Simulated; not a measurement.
# 1T-PtSe2 bilayer, AB: gap against applied field, fitted and tested on a withheld row

System: 1T-PtSe2 bilayer, AB, 4 Se and 2 Pt in the cell. Cell as run: a = 3.708, b = 3.708, c = 26.216 Å, angles 90.0, 90.0, 120.0°, 6 atoms. From the study “1T-PtSe2 bilayer (AB) in a perpendicular field”.

Method: plane-wave DFT, PBE-D3(BJ), built-in PAW (set soft_1); response to a field along the normal, atoms held; PAW set soft_1. The program's warnings: xc potential rough in thin density. Semilocal functionals give gaps that are too small, and excitons are not included. Spin-orbit coupling is left out, which matters for the bands of elements this heavy.

The smaller of the gaps on the path and on the k-mesh, counted as 0 under 0.03 eV.

Computed values, one withheld:

```csv
applied field (V/Å),gap (eV)
-0.3,0.6499
-0.1,?
0,0.6596
0.1,0.6586
0.5,0.6310
```

**Question.** Choose a law, fit it, and give the withheld gap (applied field = -0.1 V/Å).

**Law.** A field shifts band edges to first order where they sit on different layers and to second order through mixing, so the gap is fitted as a parabola in the field. In symbols, E_g = c0 + c1 F + c2 F², with gap in eV.

**Fit.** Least squares on 4 rows gives c0 = 0.659719, c1 = -0.0010354 and c2 = -0.112762.

```csv
applied field (V/Å),computed,fit,computed − fit
-0.3,0.6499,0.64988,0.00002
0,0.6596,0.65972,-0.00012
0.1,0.6586,0.65849,0.00011
0.5,0.6310,0.63101,-0.00001
```

The linear term is -0.00104 eV per V/Å and the quadratic one -0.113 eV per (V/Å)².

**Prediction.** At applied field = -0.1 V/Å the law predicts 0.65869 eV. The computed value is 0.6586 eV, 0.00009 below the prediction (under 0.1 % of it). The row lies between fitted rows, so this is an interpolation.

Measured cost of this study's runs, whether or not they are used above (PBE-D3(BJ), PtSe2, 6 atoms, k-mesh 12×12×1, cutoff 420 eV), all on 4 threads of Arm Neoverse V1, shared host:

| run | runs | wall time |
| --- | --- | --- |
| SCF, bands and DOS | 2 | 39 to 42 s each |
| SCF and bands | 3 | 27 to 28 s each |

[Logs are printed without paths, hosts, clocks, repeated set-up lines and the standing remarks that a program may print on its own settings, such as how far it seeks lower states.]

[Hosts, paths, dates, database ids (printed as entryN), source tags and the programs' standing remarks are cut or masked in the printed files.]

[Maps of the electrostatic potential energy from the program leave out the sawtooth potential of an applied field or a dipole correction, so their vacuum need not be flat; planar profiles and work functions include it.]
